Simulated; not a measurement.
# The 1T-SnO2 monolayer between two gates

How does the 1T-SnO2 monolayer take up charge from its gate?

Main program and level: unnamed code; plane-wave DFT, LDA, built-in PAW.

### 1. The starting structure

The cell holds 3 atoms: 2 O and 1 Sn. Cell: a = 3.220 Å, b = 3.220 Å, c = 34.589 Å, α = 90.0°, β = 90.0°, γ = 120.0°. Vacuum lies along c.

### 2. Relaxation

The starting cell is a guess, so the in-plane lattice and the atoms are relaxed first, with the slab cut off from its images along the normal.

input.yaml reads:

```yaml
crystal:
  lattice:
    - [3.22, 0.0, 0.0]
    - [-1.61, 2.7886018002, 0.0]
    - [0.0, 0.0, 34.5888543835]
  atoms:
    - { symbol: O, position: [0.6666666667, 0.3333333333, 0.4741411733] }
    - { symbol: Sn, position: [0.0, 0.0, 0.5] }
    - { symbol: O, position: [0.3333333333, 0.6666666667, 0.5258588267] }
  periodic: [true, true, false]
kpoints:
  mp_grid: { grid: [12, 12, 1] }
hamiltonian:
  xc: lda
scf:
  occupations: { method: fermi_dirac, width: 0.05 }
  convergence: { dr2_threshold: 1.0e-09 }
relax:
  f_tol: 0.004
  max_steps: 90
  cell: {}
output:
  write_potential: true
  write_density: true
  volumetric_format: npy
```

Launch:

```bash
> dft run input.yaml --threads 4 --pin off --max-ram 6144MiB --backend cpu --events-out ev --progress --plain --runs-dir out
```

Numbers of over 12 decimals in the logs are rounded to 6 here.

Output:

```text
Warning: relax.cell: scf.convergence.dr2_threshold = 1e-9 eV is looser than the 2.15862920333e-10 eV advised for a relaxation that steers and ends on the stress (1e-10 eV for each atom of the cell: 3, times the square of relax.cell.stress_2d_tol = 0.05 N/m over 11.8 Å (the atoms' height at the walk's start and 5 Å past either face), 4.241e-2 GPa, over a crystal's default 0.05). What an SCF threshold leaves in a stress goes as its square root, and in the free energy as the threshold itself, and one threshold admits the most on a small cell: [figures from the program's tests cut] Set scf.convergence.dr2_threshold to 2.15862920333e-10 eV or tighter. [rest of the remark cut]
Engine: dft, x86_64-unknown-linux-gnu
Pseudopotentials: kind: paw
Pseudopotential: O, paw, valence charge 6, recommended cutoff 420 eV (normal), O.paw
Pseudopotential: Sn, paw, valence charge 14, recommended cutoff 420 eV (normal), Sn.paw
Functional definition: SPW92
  exchange = slater_x
  correlation = pw_c
Crystal: 3 atoms, lattice volume = 310.584 Å³
Basis set: ecut = 420 eV, 6175 PW (Γ)
Bands: 17, of which v1, the nominal top of the filled ones, is band 13 counted from 1 (12 counted from 0)
Symmetry: 12 space group operations
Space group: P-3m1 (ITA 164), of the structure as read, at distance tolerance 6.8e-5 Å
k-points: 19 of 144
Non-local potential: O, projectors of the file, l = 0: 2, l = 1: 2, l = 2: 1
Non-local potential: Sn, projectors of the file, l = 0: 2, l = 1: 2, l = 2: 2, l = 3: 2
PAW form: soft (Blöchl's): semilocal exchange-correlation on the pseudo side does not see the compensation charge
PAW frozen core: O, regenerated for the run's functional, and the local potential with it (the file was generated under x = pbe(κ = 0.804, μ = 0.219515), c = pbe(β = 0.066725))
PAW frozen core: Sn, regenerated for the run's functional, and the local potential with it (the file was generated under x = pbe(κ = 0.804, μ = 0.219515), c = pbe(β = 0.066725))
PAW one-centre angular grid: O, 110 points (default); XC on 64 Gauss nodes
PAW one-centre angular grid: Sn, 590 points (default); XC on 64 Gauss nodes
Initial density: superposition of atomic densities (neutral atoms: chi_scale 0, normalization atom), corrected by the library's trained network
Initial wavefunctions: pseudopotential atomic-orbital guess
Functional: x = slater, c = lda
SCF iter   1: F=—  HF=-6989.391441 eV  |F-HF|=—  |Δ(HF+E_count)|=         —  Δρ=6.21e-3  dr2=1.04e-1  ethr=1.77e-3  ⟨swp⟩=12.6  Hψ=2981  notcnv=0
preconditioner: auto → Resta (q_TF=auto, 1.805 Å⁻¹)  ε∞=1.3  [insulator: Δε(μ)=2.503 eV  Ē_g=19.137 eV  σ=0.050 eV  W_gap=1.00  n_scr=18 (ndim 8)  ℏωp=10.7 eV  f_vac=0.853  D(μ)=0.00/eV (n_scr^D=0)  ε∞_Penn≈1.3  vacuum switching on, ρ_ref=2.7e-2 e/Å³]
SCF iter   2: F=—  HF=-6989.366179 eV  |F-HF|=—  |Δ(HF+E_count)|=   2.53e-2  Δρ=3.06e-3  dr2=1.58e-2  ethr=4.00e-4  ⟨swp⟩=3.5  Hψ=905  notcnv=0
SCF iter   3: F=—  HF=-6989.361353 eV  |F-HF|=—  |Δ(HF+E_count)|=   4.83e-3  Δρ=7.34e-4  dr2=7.63e-4  ethr=6.10e-5  ⟨swp⟩=3.6  Hψ=778  notcnv=0
SCF iter   4: F=—  HF=-6989.361203 eV  |F-HF|=—  |Δ(HF+E_count)|=   1.49e-4  Δρ=1.66e-4  dr2=4.53e-5  ethr=2.93e-6  ⟨swp⟩=3.1  Hψ=684  notcnv=0
SCF iter   5: F=—  HF=-6989.361220 eV  |F-HF|=—  |Δ(HF+E_count)|=   1.69e-5  Δρ=1.08e-5  dr2=3.41e-7  ethr=1.74e-7  ⟨swp⟩=3.3  Hψ=765  notcnv=0
SCF iter   6: F=—  HF=-6989.361194 eV  |F-HF|=—  |Δ(HF+E_count)|=   2.65e-5  Δρ=5.13e-6  dr2=4.87e-8  ethr=1.31e-9  ⟨swp⟩=3.7  Hψ=825  notcnv=0
SCF iter   7: F=—  HF=-6989.361194 eV  |F-HF|=—  |Δ(HF+E_count)|=   8.68e-8  Δρ=1.16e-6  dr2=4.57e-9  ethr=1.87e-10  ⟨swp⟩=3.5  Hψ=644  notcnv=0
SCF iter   8: F=-6989.361194 eV  HF=-6989.361194 eV  |F-HF|=9.82e-11  |Δ(HF+E_count)|=   1.23e-9  Δρ=1.93e-7  dr2=1.54e-10  ethr=3.85e-12  ⟨swp⟩=13.4  Hψ=2725  notcnv=0
SCF 1 converged in 8 iterations: F = -6989.361194 eV  dr2 = 1.54e-10
  greatest PAW one-centre occupation: 0.998 electrons in one spin orbital (limit 2), on the Sn atom at site 1 (counted from 0), in its partial waves of l = 2
relax step   1: F+E_penalty+E_count = -6989.36119391 eV  Δ(F+E_penalty+E_count) = +0.000e0 eV  max|allowed force component| = 1.033e0 eV/Å  Δτ_max = 0.0000 Å  P = +0.479 N/m  Ω = 310.584 Å³  fix = [c, alpha, beta]  reactions: c +0.000 N/m  (8 SCF iters, accepted)
Crystal: 3 atoms, lattice volume = 299.696 Å³
Basis set: ecut = 420 eV, 5779 PW (Γ)
Initial density: handed on by an earlier stage of this run
Initial wavefunctions: those handed on with the density
iter 1 solved again at ethr=4.23e-4 eV; its pass at ethr=3.10e-3 eV (dr2=1.10e-1 eV) is discarded
SCF iter   1: F=—  HF=-6989.505729 eV  |F-HF|=—  |Δ(HF+E_count)|=         —  Δρ=6.35e-3  dr2=1.09e-1  ethr=4.23e-4  ⟨swp⟩=3.0  Hψ=3143  notcnv=0
preconditioner: auto → Resta (q_TF=auto, 1.815 Å⁻¹)  ε∞=1.3  [insulator: Δε(μ)=2.930 eV  Ē_g=19.265 eV  σ=0.050 eV  W_gap=1.00  n_scr=18 (ndim 8)  ℏωp=10.9 eV  f_vac=0.848  D(μ)=0.00/eV (n_scr^D=0)  ε∞_Penn≈1.3  vacuum switching on, ρ_ref=2.7e-2 e/Å³]
SCF iter   2: F=—  HF=-6989.464018 eV  |F-HF|=—  |Δ(HF+E_count)|=   4.17e-2  Δρ=2.54e-3  dr2=7.13e-3  ethr=4.21e-4  ⟨swp⟩=3.7  Hψ=632  notcnv=0
SCF iter   3: F=—  HF=-6989.463527 eV  |F-HF|=—  |Δ(HF+E_count)|=   4.91e-4  Δρ=7.60e-4  dr2=5.00e-4  ethr=2.74e-5  ⟨swp⟩=2.9  Hψ=738  notcnv=0
SCF iter   4: F=—  HF=-6989.463489 eV  |F-HF|=—  |Δ(HF+E_count)|=   3.74e-5  Δρ=3.64e-4  dr2=2.56e-4  ethr=1.92e-6  ⟨swp⟩=3.8  Hψ=717  notcnv=0
SCF iter   5: F=—  HF=-6989.463434 eV  |F-HF|=—  |Δ(HF+E_count)|=   5.47e-5  Δρ=6.18e-5  dr2=8.08e-6  ethr=9.85e-7  ⟨swp⟩=2.9  Hψ=508  notcnv=0
SCF iter   6: F=—  HF=-6989.463436 eV  |F-HF|=—  |Δ(HF+E_count)|=   1.53e-6  Δρ=9.98e-6  dr2=1.89e-7  ethr=3.11e-8  ⟨swp⟩=3.5  Hψ=735  notcnv=0
SCF iter   7: F=—  HF=-6989.463408 eV  |F-HF|=—  |Δ(HF+E_count)|=   2.84e-5  Δρ=5.01e-6  dr2=9.62e-8  ethr=7.25e-10  ⟨swp⟩=3.4  Hψ=835  notcnv=0
SCF iter   8: F=—  HF=-6989.463408 eV  |F-HF|=—  |Δ(HF+E_count)|=   3.43e-8  Δρ=2.06e-6  dr2=1.38e-8  ethr=3.70e-10  ⟨swp⟩=3.3  Hψ=678  notcnv=0
SCF iter   9: F=-6989.463408 eV  HF=-6989.463408 eV  |F-HF|=6.09e-10  |Δ(HF+E_count)|=   5.77e-9  Δρ=4.46e-7  dr2=5.92e-10  ethr=3.85e-12  ⟨swp⟩=11.2  Hψ=3116  notcnv=0
SCF 2 converged in 9 iterations: F = -6989.463408 eV  dr2 = 5.92e-10
  greatest PAW one-centre occupation: 0.997 electrons in one spin orbital (limit 2), on the Sn atom at site 1 (counted from 0), in its partial waves of l = 2
relax step   2: F+E_penalty+E_count = -6989.46340753 eV  Δ(F+E_penalty+E_count) = -1.022e-1 eV  max|allowed force component| = 1.447e-1 eV/Å  Δτ_max = 0.1095 Å  P = +0.161 N/m  Ω = 299.696 Å³  energy of the carried Pulay correction = +9.131e-3 eV  fix = [c, alpha, beta]  reactions: c +0.000 N/m  (9 SCF iters, accepted)
Crystal: 3 atoms, lattice volume = 301.606 Å³
Basis set: ecut = 420 eV, 5899 PW (Γ)
iter 1 solved again at ethr=6.74e-6 eV; its pass at ethr=3.10e-3 eV (dr2=1.75e-3 eV) is discarded
SCF iter   1: F=—  HF=-6989.464974 eV  |F-HF|=—  |Δ(HF+E_count)|=         —  Δρ=8.92e-4  dr2=2.06e-3  ethr=6.74e-6  ⟨swp⟩=3.7  Hψ=2840  notcnv=0  defer=1
preconditioner: auto → Resta (q_TF=auto, 1.813 Å⁻¹)  ε∞=1.3  [insulator: Δε(μ)=2.854 eV  Ē_g=19.419 eV  σ=0.050 eV  W_gap=1.00  n_scr=18 (ndim 8)  ℏωp=10.9 eV  f_vac=0.850  D(μ)=0.00/eV (n_scr^D=0)  ε∞_Penn≈1.3  vacuum switching on, ρ_ref=2.7e-2 e/Å³]
SCF iter   2: F=—  HF=-6989.464204 eV  |F-HF|=—  |Δ(HF+E_count)|=   7.70e-4  Δρ=3.48e-4  dr2=1.35e-4  ethr=6.74e-6  ⟨swp⟩=2.5  Hψ=477  notcnv=0
SCF iter   3: F=—  HF=-6989.464184 eV  |F-HF|=—  |Δ(HF+E_count)|=   1.99e-5  Δρ=1.28e-4  dr2=1.59e-5  ethr=5.20e-7  ⟨swp⟩=3.4  Hψ=764  notcnv=0
SCF iter   4: F=—  HF=-6989.464179 eV  |F-HF|=—  |Δ(HF+E_count)|=   4.90e-6  Δρ=5.30e-5  dr2=3.24e-6  ethr=6.13e-8  ⟨swp⟩=3.3  Hψ=646  notcnv=0
SCF iter   5: F=—  HF=-6989.464177 eV  |F-HF|=—  |Δ(HF+E_count)|=   2.56e-6  Δρ=1.98e-5  dr2=4.09e-7  ethr=1.25e-8  ⟨swp⟩=2.7  Hψ=620  notcnv=0
SCF iter   6: F=—  HF=-6989.464151 eV  |F-HF|=—  |Δ(HF+E_count)|=   2.51e-5  Δρ=4.03e-6  dr2=2.02e-8  ethr=1.57e-9  ⟨swp⟩=2.9  Hψ=614  notcnv=0
SCF iter   7: F=-6989.464151 eV  HF=-6989.464151 eV  |F-HF|=6.00e-11  |Δ(HF+E_count)|=   1.41e-9  Δρ=4.31e-7  dr2=2.48e-10  ethr=3.85e-12  ⟨swp⟩=12.1  Hψ=3303  notcnv=0
SCF 3 converged in 7 iterations: F = -6989.464151 eV  dr2 = 2.48e-10
relax step   3: F+E_penalty+E_count = -6989.46415143 eV  Δ(F+E_penalty+E_count) = -7.439e-4 eV  max|allowed force component| = 6.293e-3 eV/Å  Δτ_max = 0.0153 Å  P = -0.009 N/m  Ω = 301.606 Å³  energy of the carried Pulay correction = +7.505e-3 eV  fix = [c, alpha, beta]  reactions: c -0.000 N/m  (7 SCF iters, accepted)
[...]
relax step   4: F+E_penalty+E_count = -6989.46422878 eV  Δ(F+E_penalty+E_count) = -7.735e-5 eV  max|allowed force component| = 3.142e-5 eV/Å  Δτ_max = 0.0007 Å  P = -0.001 N/m  Ω = 301.521 Å³  energy of the carried Pulay correction = +7.578e-3 eV  fix = [c, alpha, beta]  reactions: c -0.000 N/m  (5 SCF iters, accepted)
[...]
relax step   5: F+E_penalty+E_count = -6989.45753206 eV  Δ(F+E_penalty+E_count) = +6.697e-3 eV  max|allowed force component| = 3.994e-4 eV/Å  Δτ_max = 0.0000 Å  P = -0.120 N/m  Ω = 301.521 Å³  fix = [c, alpha, beta]  reactions: c -0.000 N/m  stress off target by 1.20e-1 N/m on what of the cell is left free  SCF on the basis re-selected at this cell (its energy is not comparable with the rows above)  (5 SCF iters)
[...]
relax step   6: F+E_penalty+E_count = -6989.45786893 eV  Δ(F+E_penalty+E_count) = -3.369e-4 eV  max|allowed force component| = 2.158e-3 eV/Å  Δτ_max = 0.0010 Å  P = -0.019 N/m  Ω = 301.177 Å³  energy of the carried Pulay correction = +2.963e-4 eV  fix = [c, alpha, beta]  reactions: c -0.000 N/m  (6 SCF iters, accepted)
iter 1 solved again at ethr=1.11e-7 eV; its pass at ethr=3.10e-3 eV (dr2=2.89e-5 eV) is discarded
SCF iter   1: F=—  HF=-6989.457595 eV  |F-HF|=—  |Δ(HF+E_count)|=         —  Δρ=4.97e-6  dr2=1.17e-8  ethr=1.11e-7  ⟨swp⟩=7.2  Hψ=4955  notcnv=0
preconditioner: auto → Resta (q_TF=auto, 1.814 Å⁻¹)  ε∞=1.3  [insulator: Δε(μ)=2.867 eV  Ē_g=19.410 eV  σ=0.050 eV  W_gap=1.00  n_scr=18 (ndim 8)  ℏωp=10.9 eV  f_vac=0.850  D(μ)=0.00/eV (n_scr^D=0)  ε∞_Penn≈1.3  vacuum switching on, ρ_ref=2.7e-2 e/Å³]
SCF iter   2: F=—  HF=-6989.457569 eV  |F-HF|=—  |Δ(HF+E_count)|=   2.66e-5  Δρ=2.41e-6  dr2=5.17e-9  ethr=4.50e-11  ⟨swp⟩=5.7  Hψ=1118  notcnv=0
SCF iter   3: F=-6989.457569 eV  HF=-6989.457569 eV  |F-HF|=2.35e-10  |Δ(HF+E_count)|=  5.28e-11  Δρ=1.20e-6  dr2=7.78e-10  ethr=3.85e-12  ⟨swp⟩=20.2  Hψ=3645  notcnv=0
SCF 7 converged in 3 iterations: F = -6989.457569 eV  dr2 = 7.78e-10
relax step   7: F+E_penalty+E_count = -6989.45756856 eV  Δ(F+E_penalty+E_count) = +3.004e-4 eV  max|allowed force component| = 2.190e-3 eV/Å  Δτ_max = 0.0000 Å  P = -0.023 N/m  Ω = 301.177 Å³  fix = [c, alpha, beta]  reactions: c -0.000 N/m  stress off target by 2.26e-2 N/m on what of the cell is left free  SCF on the basis re-selected at this cell (its energy is not comparable with the rows above)  (3 SCF iters)
basis re-selected at this cell: Δ(F+E_penalty+E_count) = +3.004e-4 eV, ΔP = -0.003 N/m vs the last step (what re-selecting the basis moved, of the pressure what is left beyond the Pulay correction that the steps carried, after the strain that the cell walked since its last selection, with what the two solves' SCF thresholds leave and, on support functions, any second-order correction that the steps lacked; it is no m [...]
WARN: The output density's exchange-correlation potential varies sharply where the density is thin. Do not read a vacuum level from v_tot or v_xc, or from such a field of the output density. On a cell that repeats whose density bears no net charge and no dipole along the vacuum's axis use v_es (v_loc + v_h of the components); under efield.dipole_correction with no amplitude use v_es + v_field, which holds any externa [...]
SCF converged after 3 iterations
Free energy (F): -6989.457569 eV
Harris-Foulkes:  -6989.457569 eV  (|F-HF|=2.35e-10)
Internal energy: -6989.457569 eV  (E = F + TS)
E sigma→0 (E₀):  -6989.457569 eV
Fermi energy:    -7.138650 eV
--- Per-component energies (eV) ---
  E_band       = -511.724009
  E_kinetic    = 539.349681
  E_local      = -55430.250023  (includes V_loc(G=0)·N_el)
  E_nonlocal   = 74.910173
  E_hartree    = 27515.677429
  E_xc         = -521.111554
  E_vxc        = -282.234035  (∫ρ·V_xc dr)
  E_paw        = -4299.537253  (= ΣΔE_a)
  E_vpaw       = -444.859377  (= ΣTr[D̂ρ^β])
  E_aug_tail   = 0.004934  (compensation charges beyond the density's cutoff)
  E_ewald      = 25130.880303
  E_core_change = 0.618741  (= ΣΔE_core)
  E_smearing   = -0.000000  (= −TS)
  E_closure    = -0.000000  (closes the sum)
  Σ components = -6989.457569   (vs F -6989.457569, Δ=0.00e0)
--- Forces (eV/Å), atoms counted from 1 ---
  atom   1  O     -0.00000000    -0.00000000     0.00219032
  atom   2  Sn     0.00000000    -0.00000000     0.00000000
  atom   3  O     -0.00000000     0.00000000    -0.00219032
  max |Σ_I F_I| component: 1.85e-17 eV/Å
--- 2D stress c σ (N/m, compression-positive) ---
       -0.022649      -0.000000      -0.000000
       -0.000000      -0.022649       0.000000
       -0.000000       0.000000      -0.000000
  P = ½ c Tr σ = -0.0226 N/m
--- Band table (eV; the first three rows and the last of 19) ---
  k-point 0: bands = [... 9 lower, -9.9149, -9.3724, -9.3724, -9.3527, -5.7922, -2.7752, -0.2291, -0.2110]
  k-point 1: bands = [... 9 lower, -10.1094, -9.6779, -9.2872, -9.0788, -5.4249, -2.5210, -0.1056, -0.0870]
  k-point 2: bands = [... 9 lower, -10.5133, -9.8973, -9.1717, -8.9434, -4.5954, -1.9356, 0.1507, 0.3418]
  k-point 18: bands = [... 9 lower, -12.3526, -11.3929, -8.8097, -8.8097, -1.9982, 1.2975, 1.9737, 1.9737]
--- Relaxed structure (5 steps of the walk, 5 accepted, 2 SCFs on fresh bases) ---
  F+E_penalty+E_count = -6989.45756856 eV   max|allowed force component| = 2.190e-3 eV/Å   (the final SCF, on the basis selected at the relaxed cell)
  cell:  # Å, volume = 301.1766 Å³
    - [3.170861, 0, 0]
    - [-1.585431, 2.746046, 0]
    - [0, 0, 34.5888543835]
  atoms:
    - { symbol: O, position: [0.666667, 0.333333, 0.471369] }
    - { symbol: Sn, position: [0, 0, 0.500000] }
    - { symbol: O, position: [0.333333, 0.666667, 0.528631] }
```

The job ended after 7.7 s (4 threads of Intel Xeon 6975P-C (Granite Rapids), shared host; peak memory 0.64 GiB; 28 s of CPU time).

Relaxation path:

```
step  energy less that of the first step (eV)  largest force component (eV/Å)  volume (Å³)
   1                                   0.0000                          1.0330       310.58
   2                                  -0.1022                          0.1447       299.70
   3                                  -0.1030                          0.0063       301.61
   4                                  -0.1030                          0.0000       301.52
  5*                                  -0.0963                          0.0004       301.52
   6                                  -0.0967                          0.0022       301.18
  7*                                  -0.0964                          0.0022       301.18
```

Relaxation steps marked * repeat the geometry before them on a plane-wave basis chosen anew for their cell, so energy and pressure can jump there.

Forces are held to the 12 operations that the run works with; a distortion that breaks them can't arise in this run.

```
cell as run  before  after  change
      a (Å)   3.220  3.171  -1.5 %
      b (Å)   3.220  3.171  -1.5 %
```

The atoms that moved most (Å, along periodic axes as changes of fractional coordinates times the final cell, across vacuum about the mean position):

```
atom     dx     dy      dz  length
  O1  0.000  0.000  -0.096   0.096
  O3  0.000  0.000   0.096   0.096
```

The relaxed structure:

```xyz
3
Lattice="3.1709 0.0000 0.0000 -1.5854 2.7460 0.0000 0.0000 0.0000 34.5889" Properties=species:S:1:pos:R:3
O     1.5854    0.9153   16.3041
Sn    0.0000    0.0000   17.2944
O     0.0000    1.8307   18.2847
```

Numbers from this step:

```yaml
gap_on_the_k_mesh: 2.867 eV
```

The lattice constant a goes from 3.220 to 3.171 Å.

(Continued in part 2 of 3.)

[Logs are printed without paths, hosts, clocks, repeated set-up lines and the standing remarks that a program may print on its own settings, such as how far it seeks lower states.]

[Hosts, paths, dates, database ids (printed as entryN), source tags and the programs' standing remarks are cut or masked in the printed files.]

[Maps of the electrostatic potential energy from the program leave out the sawtooth potential of an applied field or a dipole correction, so their vacuum need not be flat; planar profiles and work functions include it.]
